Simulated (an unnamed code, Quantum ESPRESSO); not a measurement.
# Charging K(110), 5 layers, part 2 of 5

How does the Fermi level of K(110), 5 layers move as charge is added against a counter-electrode?

Quantum ESPRESSO 7.5; plane-wave DFT, PBE, GBRV ultrasoft pseudopotentials; geometry by the unnamed code with PAW datasets.

So far. Step 2 (Relaxation with the unnamed code):  Held were the atoms numbered 1, 2 and 3; the forces quoted are those on the free ones.

## (3) Self-consistent run: charge -0.058 e a cell

ESM with bc3 puts vacuum below and a metal electrode at the cell's upper end, z = c/2, which holds the counter charge and sets the zero of potential. tot_charge counts missing electrons, so a negative value adds electrons. The energies and forces that the log prints for charged cells are not used here.

Level of this step: plane-wave DFT, PBE, GBRV ultrasoft pseudopotentials (Quantum ESPRESSO 7.5).

Input file q0.in:

```
&control
  prefix = 'q0'
  outdir = './out'
  pseudo_dir = './pseudo'
  calculation = 'scf'
  tprnfor = .true.
/
&system
  ibrav = 0
  nat = 5
  ntyp = 1
  ecutwfc = 40
  ecutrho = 200
  occupations = 'smearing'
  smearing = 'mv'
  degauss = 0.02
  assume_isolated = 'esm'
  esm_bc = 'bc3'
  tot_charge = -0.058
/
&electrons
  conv_thr = 1e-08
  mixing_beta = 0.4
  electron_maxstep = 120
  mixing_mode = 'local-TF'
/
ATOMIC_SPECIES
  K   39.0983  k_pbe_v1.4.uspp.F.UPF
CELL_PARAMETERS angstrom
  3.69816846560000 -2.61500000000000 0.00000000000000
  3.69816846560000 2.61500000000000 0.00000000000000
  0.00000000000000 0.00000000000000 29.79267386240000
ATOMIC_POSITIONS crystal
  K   0.000000000000 0.000000000000 -0.164347012120
  K   0.500000000000 0.500000000000 -0.040216882520
  K   0.000000000000 0.000000000000 0.083913246980
  K   0.500000000000 0.500000000000 0.208043376480
  K   0.000000000000 0.000000000000 0.332173506080
K_POINTS automatic
  6 6 1 0 0 0
```

Command:

```bash
$ OMP_NUM_THREADS=1 mpirun -n 4 pw.x -nk 2 -in q0.in > q0.out
```

The program printed:

```text
Program PWSCF v.7.5 starts
[citation notice left out]

     Parallel version (MPI & OpenMP), running on       4 processor cores
     Number of MPI processes:                 4
     Threads/MPI process:                     1

     MPI processes distributed on     1 nodes
[...]
Current dimensions of program PWSCF are:
     Max number of different atomic species (ntypx) = 10
     Max number of k-points (npk) =  40000
     Max angular momentum in pseudopotentials (lmaxx) =  4
     Message from routine setup:
     using ibrav=0 with symmetry is DISCOURAGED, use correct ibrav instead

     K-points division:     npool     =       2
     R & G space division:  proc/nbgrp/npool/nimage =       2
     Subspace diagonalization in iterative solution of the eigenvalue problem:
     a serial algorithm will be used

     Parallelization info
     --------------------
     sticks:   dense  smooth     PW     G-vecs:    dense   smooth      PW
     Min         552     437    130                92902    66395   10618
     Max         553     438    131                92915    66410   10629
     Sum        1105     875    261               185817   132805   21247

     Using Slab Decomposition

     bravais-lattice index     =            0
     lattice parameter (alat)  =       8.5592  a.u.
     unit-cell volume          =    3888.6107 (a.u.)^3
     number of atoms/cell      =            5
     number of atomic types    =            1
     number of electrons       =        45.06
     number of Kohn-Sham states=           27
     kinetic-energy cutoff     =      40.0000  Ry
     charge density cutoff     =     200.0000  Ry
     scf convergence threshold =      1.0E-08
     mixing beta               =       0.4000
     number of iterations used =            8  local-TF  mixing
     Exchange-correlation=  SLA  PW   PBX  PBC
                           (   1   4   3   4   0   0   0)

     Effective Screening Medium Method
     =================================
     Boundary Conditions: Vacuum-Slab-Metal
     total charge in unit cell        =  -0.0580
     grid points for fit at edges     =        4

     celldm(1)=   8.559161  celldm(2)=   0.000000  celldm(3)=   0.000000
     celldm(4)=   0.000000  celldm(5)=   0.000000  celldm(6)=   0.000000

     crystal axes: (cart. coord. in units of alat)
               a(1) = (   0.816497  -0.577350   0.000000 )
               a(2) = (   0.816497   0.577350   0.000000 )
               a(3) = (   0.000000   0.000000   6.577747 )

     reciprocal axes: (cart. coord. in units 2 pi/alat)
               b(1) = (  0.612372 -0.866025  0.000000 )
               b(2) = (  0.612372  0.866025 -0.000000 )
               b(3) = ( -0.000000  0.000000  0.152028 )

     PseudoPot. # 1 for K  read from file:
     ./pseudo/k_pbe_v1.4.uspp.F.UPF
     Pseudo is Ultrasoft + core correction, Zval =  9.0
     Generated by new atomic code, or converted to UPF format
     Using radial grid of  841 points,  6 beta functions with:
                l(1) =   0
                l(2) =   0
                l(3) =   1
                l(4) =   1
                l(5) =   2
                l(6) =   2
     Q(r) pseudized with  6 coefficients,  rinner =    1.500   1.500   1.500
                                                       1.500   1.500

     atomic species   valence    mass     pseudopotential
     K                 9.00    39.09830     K ( 1.00)

      4 Sym. Ops. (no inversion) found

   Cartesian axes

     site n.     atom                  positions (alat units)
         1        K      tau(   1) = (   0.0000000   0.0000000  -1.0810331  )
         2        K      tau(   2) = (   0.8164966   0.0000000  -0.2645365  )
         3        K      tau(   3) = (   0.0000000   0.0000000   0.5519601  )
         4        K      tau(   4) = (   0.8164966   0.0000000   1.3684567  )
         5        K      tau(   5) = (   0.0000000   0.0000000   2.1849533  )

     number of k points=    13  Marzari-Vanderbilt smearing, width (Ry)=  0.0200
                       cart. coord. in units 2pi/alat
        k(    1) = (   0.0000000   0.0000000   0.0000000), wk =   0.0555556
        k(    2) = (   0.1020621   0.1443376   0.0000000), wk =   0.2222222
        k(    3) = (   0.2041241   0.2886751   0.0000000), wk =   0.2222222
        k(    4) = (  -0.3061862  -0.4330127   0.0000000), wk =   0.1111111
        k(    5) = (   0.2041241   0.0000000   0.0000000), wk =   0.1111111
        k(    6) = (   0.3061862   0.1443376   0.0000000), wk =   0.2222222
        k(    7) = (  -0.2041241  -0.5773503   0.0000000), wk =   0.2222222
        k(    8) = (  -0.1020621  -0.4330127   0.0000000), wk =   0.2222222
        k(    9) = (   0.0000000  -0.2886751   0.0000000), wk =   0.1111111
        k(   10) = (   0.4082483   0.0000000   0.0000000), wk =   0.1111111
[...]
k(   13) = (  -0.6123724   0.0000000   0.0000000), wk =   0.0555556

     Dense  grid:   185817 G-vectors     FFT dimensions: (  40,  40, 256)

     Smooth grid:   132805 G-vectors     FFT dimensions: (  36,  36, 240)

     Initial potential from superposition of free atoms

     starting charge      42.4829, renormalised to      45.0580

     negative rho (up, down):  1.652E-04 0.000E+00
     Starting wfcs are   40 randomized atomic wfcs

     Self-consistent Calculation

     iteration #  1     ecut=    40.00 Ry     beta= 0.40
     Davidson diagonalization with overlap
     ethr =  1.00E-02,  avg # of iterations =  2.6

     negative rho (up, down):  2.731E-02 0.000E+00

     total energy              =    -284.84999926 Ry
     estimated scf accuracy    <       8.57240986 Ry

     iteration #  2     ecut=    40.00 Ry     beta= 0.40
[...]
negative rho (up, down):  3.915E-02 0.000E+00

[...]
total energy              =    -285.04251407 Ry
     estimated scf accuracy    <       0.72116536 Ry

     iteration #  3     ecut=    40.00 Ry     beta= 0.40
[...]
negative rho (up, down):  1.008E-01 0.000E+00

[...]
total energy              =    -284.74291890 Ry
     estimated scf accuracy    <       0.79427762 Ry

     iteration #  4     ecut=    40.00 Ry     beta= 0.40
[...]
negative rho (up, down):  1.005E-01 0.000E+00

[...]
negative rho (up, down):  9.301E-02 0.000E+00

[...]
total energy              =    -285.03552226 Ry
     estimated scf accuracy    <       0.37831136 Ry

     iteration #  9     ecut=    40.00 Ry     beta= 0.40
[...]
negative rho (up, down):  9.309E-02 0.000E+00

[...]
total energy              =    -285.04715163 Ry
     estimated scf accuracy    <       0.47005242 Ry

     iteration # 10     ecut=    40.00 Ry     beta= 0.40
[...]
negative rho (up, down):  8.950E-02 0.000E+00

[...]
total energy              =    -285.06920486 Ry
     estimated scf accuracy    <       0.46459716 Ry

     iteration # 11     ecut=    40.00 Ry     beta= 0.40
[...]
negative rho (up, down):  1.411E-01 0.000E+00

[...]
total energy              =    -285.17141544 Ry
     estimated scf accuracy    <       0.52002332 Ry

     iteration # 12     ecut=    40.00 Ry     beta= 0.40
[...]
negative rho (up, down):  1.369E-01 0.000E+00

[...]
total energy              =    -285.17422362 Ry
     estimated scf accuracy    <       0.30319334 Ry

[... 36 further iterations ...]
     iteration # 49     ecut=    40.00 Ry     beta= 0.40
[...]
negative rho (up, down):  1.438E-07 0.000E+00

[...]
total energy              =    -284.95670829 Ry
     estimated scf accuracy    <       0.00000058 Ry

     iteration # 50     ecut=    40.00 Ry     beta= 0.40
[...]
negative rho (up, down):  3.574E-07 0.000E+00

[...]
total energy              =    -284.95677700 Ry
     estimated scf accuracy    <       0.00000014 Ry

     iteration # 51     ecut=    40.00 Ry     beta= 0.40
[...]
c_bands:  1 eigenvalues not converged
     c_bands:  2 eigenvalues not converged
     c_bands:  2 eigenvalues not converged
     c_bands:  3 eigenvalues not converged
     c_bands:  2 eigenvalues not converged
     c_bands:  1 eigenvalues not converged
[...]
negative rho (up, down):  1.877E-07 0.000E+00

[...]
total energy              =    -284.95674796 Ry
     estimated scf accuracy    <       0.00000046 Ry

     iteration # 52     ecut=    40.00 Ry     beta= 0.40
[...]
negative rho (up, down):  2.638E-07 0.000E+00

[...]
total energy              =    -284.95678277 Ry
     estimated scf accuracy    <       0.00000020 Ry

     iteration # 53     ecut=    40.00 Ry     beta= 0.40
[...]
negative rho (up, down):  2.372E-07 0.000E+00

[...]
total energy              =    -284.95673533 Ry
     estimated scf accuracy    <       0.00000012 Ry

     iteration # 54     ecut=    40.00 Ry     beta= 0.40
[...]
negative rho (up, down):  2.324E-07 0.000E+00

[...]
total energy              =    -284.95671813 Ry
     estimated scf accuracy    <       0.00000002 Ry

     iteration # 55     ecut=    40.00 Ry     beta= 0.40
[...]
c_bands:  2 eigenvalues not converged
     c_bands:  4 eigenvalues not converged
     c_bands:  4 eigenvalues not converged
     c_bands:  1 eigenvalues not converged
     c_bands:  1 eigenvalues not converged
[...]
negative rho (up, down):  2.341E-07 0.000E+00

[...]
total energy              =    -284.95672123 Ry
     estimated scf accuracy    <       0.00000002 Ry

     iteration # 56     ecut=    40.00 Ry     beta= 0.40
[...]
c_bands:  2 eigenvalues not converged
[...]
negative rho (up, down):  2.192E-07 0.000E+00

[...]
total energy              =    -284.95671039 Ry
     estimated scf accuracy    <       0.00000002 Ry

     iteration # 57     ecut=    40.00 Ry     beta= 0.40
[...]
negative rho (up, down):  2.358E-07 0.000E+00

[...]
total energy              =    -284.95670692 Ry
     estimated scf accuracy    <       0.00000002 Ry

     iteration # 58     ecut=    40.00 Ry     beta= 0.40
[...]
negative rho (up, down):  2.157E-07 0.000E+00

[...]
End of self-consistent calculation

          k = 0.0000 0.0000 0.0000 ( 16627 PWs)   bands (ev):

   -33.6076 -33.5764 -33.4047 -33.4033 -33.3884 -17.0994 -17.0661 -17.0490
   -17.0437 -17.0193 -17.0138 -16.9008 -16.8798 -16.8641 -16.8597 -16.8483
   -16.8469 -16.8464 -16.8403 -16.8314  -3.3912  -3.1388  -2.7053  -2.1347
    -1.4873  -0.7532  -0.2665

          k = 0.1021 0.1443 0.0000 ( 16643 PWs)   bands (ev):

   -33.6071 -33.5758 -33.4041 -33.4027 -33.3879 -17.0977 -17.0644 -17.0602
   -17.0466 -17.0305 -17.0168 -16.8972 -16.8820 -16.8715 -16.8695 -16.8540
   -16.8520 -16.8474 -16.8461 -16.8357  -3.1297  -2.8816  -2.4542  -1.8903
    -1.2529  -0.5817  -0.0588

          k = 0.2041 0.2887 0.0000 ( 16613 PWs)   bands (ev):

   -33.6059 -33.5746 -33.4029 -33.4015 -33.3868 -17.0943 -17.0869 -17.0609
   -17.0571 -17.0477 -17.0179 -16.9017 -16.8953 -16.8916 -16.8806 -16.8635
   -16.8589 -16.8544 -16.8462 -16.8368  -2.3808  -2.1475  -1.7414  -1.2017
    -0.6003  -0.0946   0.0870

          k =-0.3062-0.4330 0.0000 ( 16650 PWs)   bands (ev):

   -33.6053 -33.5741 -33.4023 -33.4008 -33.3863 -17.1004 -17.0927 -17.0707
   -17.0593 -17.0482 -17.0184 -16.9130 -16.9073 -16.9026 -16.8743 -16.8664
   -16.8643 -16.8552 -16.8467 -16.8368  -1.2519  -1.2398  -1.0675  -1.0213
    -0.7714  -0.5678  -0.1383

          k = 0.2041 0.0000 0.0000 ( 16622 PWs)   bands (ev):

   -33.6066 -33.5753 -33.4037 -33.4022 -33.3874 -17.0966 -17.0633 -17.0599
   -17.0556 -17.0300 -17.0259 -16.8965 -16.8778 -16.8709 -16.8664 -16.8647
   -16.8628 -16.8470 -16.8468 -16.8458  -3.0436  -2.7964  -2.3712  -1.8114
    -1.1800  -0.5317   0.0113

          k = 0.3062 0.1443 0.0000 ( 16596 PWs)   bands (ev):

   -33.6055 -33.5742 -33.4025 -33.4011 -33.3864 -17.0936 -17.0842 -17.0602
   -17.0563 -17.0544 -17.0266 -16.8967 -16.8916 -16.8852 -16.8844 -16.8686
   -16.8649 -16.8615 -16.8466 -16.8462  -2.4604  -2.2236  -1.8146  -1.2756
    -0.6758  -0.1616   0.3576

[...]
the Fermi energy is    -1.2517 ev

!    total energy              =    -284.95671235 Ry
     estimated scf accuracy    <          3.3E-09 Ry
     smearing contrib. (-TS)   =      -0.00340724 Ry
     internal energy E=F+TS    =    -284.95330511 Ry

     The total energy is F=E-TS. E is the sum of the following terms:
     one-electron contribution =  -13231.63047135 Ry
     hartree contribution      =    6612.47738444 Ry
     xc contribution           =     -44.82304460 Ry
     ewald contribution        =    6379.02282640 Ry

     convergence has been achieved in  58 iterations

     negative rho (up, down):  2.157E-07 0.000E+00

     Forces acting on atoms (cartesian axes, Ry/au):

     atom    1 type  1   force =     0.00000000    0.00000000   -0.00099345
     atom    2 type  1   force =     0.00000000    0.00000000   -0.00117945
     atom    3 type  1   force =     0.00000000    0.00000000   -0.00096522
     atom    4 type  1   force =     0.00000000    0.00000000   -0.00073776
     atom    5 type  1   force =     0.00000000    0.00000000   -0.00003295

     Total force =     0.001963     Total SCF correction =     0.000105

[...]
=------------------------------------------------------------------------------=
   JOB DONE.
=------------------------------------------------------------------------------=
[...]
```

The run finished, but its numbers are not taken as the system's. The fault: added electrons spill across the gap towards the electrode.

## (4) SCF with pw.x: charge -0.029 e

The charge is stepped; where the run before has converged, its density is the start.

q1.in is the input of step 3 with these lines changed:

```diff
@@ -1,3 +1,3 @@
 &control
-  prefix = 'q0'
+  prefix = 'q1'
   outdir = './out'
@@ -18,3 +18,3 @@
   esm_bc = 'bc3'
-  tot_charge = -0.058
+  tot_charge = -0.029
 /
@@ -25,2 +25,3 @@
   mixing_mode = 'local-TF'
+  startingpot = 'file'
 /
```

Command:

```bash
$ cp -r out/q0.save out/q1.save
$ OMP_NUM_THREADS=1 mpirun -n 4 pw.x -nk 2 -in q1.in > q1.out
```

The program printed:

```text
[banner, memory and clock lines left out]
Program PWSCF v.7.5 starts
[...]
Message from routine setup:
[...]
number of electrons       =        45.03
     number of Kohn-Sham states=           27
     kinetic-energy cutoff     =      40.0000  Ry
     charge density cutoff     =     200.0000  Ry
[...]
number of k points=    13  Marzari-Vanderbilt smearing, width (Ry)=  0.0200
[...]
Dense  grid:   185817 G-vectors     FFT dimensions: (  40,  40, 256)
[...]
The initial density is read from file :
[...]
negative rho (up, down):  2.156E-07 0.000E+00
     Starting wfcs are   40 randomized atomic wfcs
[...]
negative rho (up, down):  7.393E-04 0.000E+00
[...]
estimated scf accuracy    <       2.27253690 Ry
[...]
negative rho (up, down):  1.011E-04 0.000E+00
[...]
estimated scf accuracy    <       0.60346748 Ry
[...]
estimated scf accuracy    <       0.18427843 Ry
[...]
estimated scf accuracy    <       0.03997825 Ry
[...]
estimated scf accuracy    <       0.01394516 Ry
[...]
estimated scf accuracy    <       0.01084449 Ry
[...]
estimated scf accuracy    <       0.00300966 Ry
[...]
estimated scf accuracy    <       0.00369973 Ry
[...]
estimated scf accuracy    <       0.00673950 Ry
[...]
estimated scf accuracy    <       0.00584736 Ry
[...]
estimated scf accuracy    <       0.00767859 Ry
[...]
estimated scf accuracy    <       0.00523835 Ry
[...]
estimated scf accuracy    <       0.00073609 Ry
[...]
negative rho (up, down):  8.203E-07 0.000E+00
[...]
estimated scf accuracy    <       0.00045180 Ry
[...]
negative rho (up, down):  1.796E-04 0.000E+00
[...]
estimated scf accuracy    <       0.00004835 Ry
[...]
negative rho (up, down):  1.716E-04 0.000E+00
[...]
estimated scf accuracy    <       0.00016072 Ry
[...]
negative rho (up, down):  2.504E-05 0.000E+00
[...]
estimated scf accuracy    <       0.00009743 Ry
[...]
negative rho (up, down):  8.375E-06 0.000E+00
[...]
estimated scf accuracy    <       0.00003072 Ry
[...]
negative rho (up, down):  6.950E-06 0.000E+00
[...]
estimated scf accuracy    <       0.00004010 Ry
[...]
negative rho (up, down):  2.418E-05 0.000E+00
[...]
estimated scf accuracy    <       0.00003240 Ry
[...]
negative rho (up, down):  4.883E-06 0.000E+00
[...]
estimated scf accuracy    <       0.00004450 Ry
[...]
negative rho (up, down):  1.206E-05 0.000E+00
[...]
estimated scf accuracy    <       0.00001731 Ry
[...]
negative rho (up, down):  2.277E-05 0.000E+00
[...]
estimated scf accuracy    <       0.00002741 Ry
[...]
negative rho (up, down):  9.967E-06 0.000E+00
[...]
estimated scf accuracy    <       0.00002596 Ry
[...]
negative rho (up, down):  1.932E-07 0.000E+00
[...]
estimated scf accuracy    <       0.00001783 Ry
[...]
negative rho (up, down):  1.601E-06 0.000E+00
[...]
estimated scf accuracy    <       0.00000080 Ry
[...]
negative rho (up, down):  5.914E-07 0.000E+00
[...]
estimated scf accuracy    <       0.00000401 Ry
[...]
negative rho (up, down):  3.990E-07 0.000E+00
[...]
estimated scf accuracy    <       0.00000100 Ry
[...]
negative rho (up, down):  1.447E-07 0.000E+00
[...]
estimated scf accuracy    <       0.00000087 Ry
[...]
negative rho (up, down):  1.196E-06 0.000E+00
[...]
estimated scf accuracy    <       0.00000217 Ry
[...]
negative rho (up, down):  9.823E-07 0.000E+00
[...]
estimated scf accuracy    <       0.00000034 Ry
[...]
negative rho (up, down):  8.175E-07 0.000E+00
[...]
estimated scf accuracy    <       0.00000011 Ry
[...]
negative rho (up, down):  7.408E-07 0.000E+00
[...]
estimated scf accuracy    <       0.00000002 Ry
[...]
negative rho (up, down):  7.159E-07 0.000E+00
[...]
estimated scf accuracy    <       0.00000001 Ry
[...]
negative rho (up, down):  7.073E-07 0.000E+00
[...]
estimated scf accuracy    <       0.00000002 Ry
[...]
negative rho (up, down):  8.320E-07 0.000E+00
[...]
estimated scf accuracy    <       0.00000001 Ry
[...]
negative rho (up, down):  8.008E-07 0.000E+00
[...]
the Fermi energy is    -1.7470 ev
!    total energy              =    -284.94164539 Ry
     estimated scf accuracy    <          7.0E-09 Ry
     smearing contrib. (-TS)   =      -0.00336913 Ry
     internal energy E=F+TS    =    -284.93827627 Ry
[...]
one-electron contribution =  -13229.95048402 Ry
     hartree contribution      =    6610.80732841 Ry
     xc contribution           =     -44.81794705 Ry
     ewald contribution        =    6379.02282640 Ry
     convergence has been achieved in  37 iterations
     negative rho (up, down):  8.008E-07 0.000E+00
[...]
Total force =     0.001164     Total SCF correction =     0.000178
[...]
```

Numbers from this step:

| Property | Result |
| --- | --- |
| Fermi energy | -1.747 eV |
| slope of the potential below | -0.01446 eV/Å |
| vacuum line at the lower end of the cell, over the Fermi level | 2.447 eV |
| slope of the potential above | -0.2443 eV/Å |
| vacuum line at the upper end of the cell, over the Fermi level | 1.754 eV |

(Continued in part 3 of 5.)

[Logs are printed without paths, hosts, clocks, repeated set-up lines and the standing remarks that a program may print on its own settings, such as how far it seeks lower states.]

[Hosts, paths, dates, database ids (printed as entryN), source tags and the programs' standing remarks are cut or masked in the printed files.]

[Maps of the electrostatic potential energy from the unnamed code leave out the sawtooth potential of an applied field or a dipole correction, so their vacuum need not be flat; planar profiles and work functions include it.]
